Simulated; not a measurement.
Computed results, one entry a study.

```yaml
crystal:
  lattice:
    - [3.54, 0.0, 0.0]
    - [-1.77, 3.065729929, 0.0]
    - [0.0, 0.0, 3.986]
  atoms:
    - { symbol: Zn, position: [0.0, 0.0, 0.0] }
    - { symbol: Si, position: [0.333333333, 0.666666667, 0.5] }
    - { symbol: Al, position: [0.666666667, 0.333333333, 0.5] }
kpoints:
  mp_grid: { grid: [9, 9, 7] }
scf:
  occupations: { method: fermi_dirac, width: 0.05 }
hamiltonian:
  xc: pbesol
  pseudopotentials: { kind: paw }
relax:
  f_tol: 0.015
  max_steps: 70
  cell: {}
output:
  forces: true
  stress: true
# title: AlZnSi, from a guessed structure to a relaxed one
# method: DFT, PBEsol, plane-wave PAW, default files, scalar-relativistic, no spin, cell and ions relaxed at zero pressure
# program: unnamed code
# settings: cutoff 420 eV, 9×9×7 k-mesh, Fermi-Dirac occupations, smearing width 0.05 eV
# cost: 1 run, 28 s in all on 4 threads of Intel Xeon Platinum 8259CL at 2.50GHz (Skylake/Cascade Lake), shared host (the runs of this entry)
# space group, relaxed: P-6m2
# conventional cell: a = 4.405, b = 4.405, c = 2.845 Å; α = 90.0°, β = 90.0°, γ = 120.0°
# volume per atom: 15.93 Å³ (guess 14.42)
```

[Logs are printed without paths, hosts, clocks, repeated set-up lines and the standing remarks that a program may print on its own settings, such as how far it seeks lower states.]

[Hosts, paths, dates, database ids (printed as entryN), source tags and the programs' standing remarks are cut or masked in the printed files.]
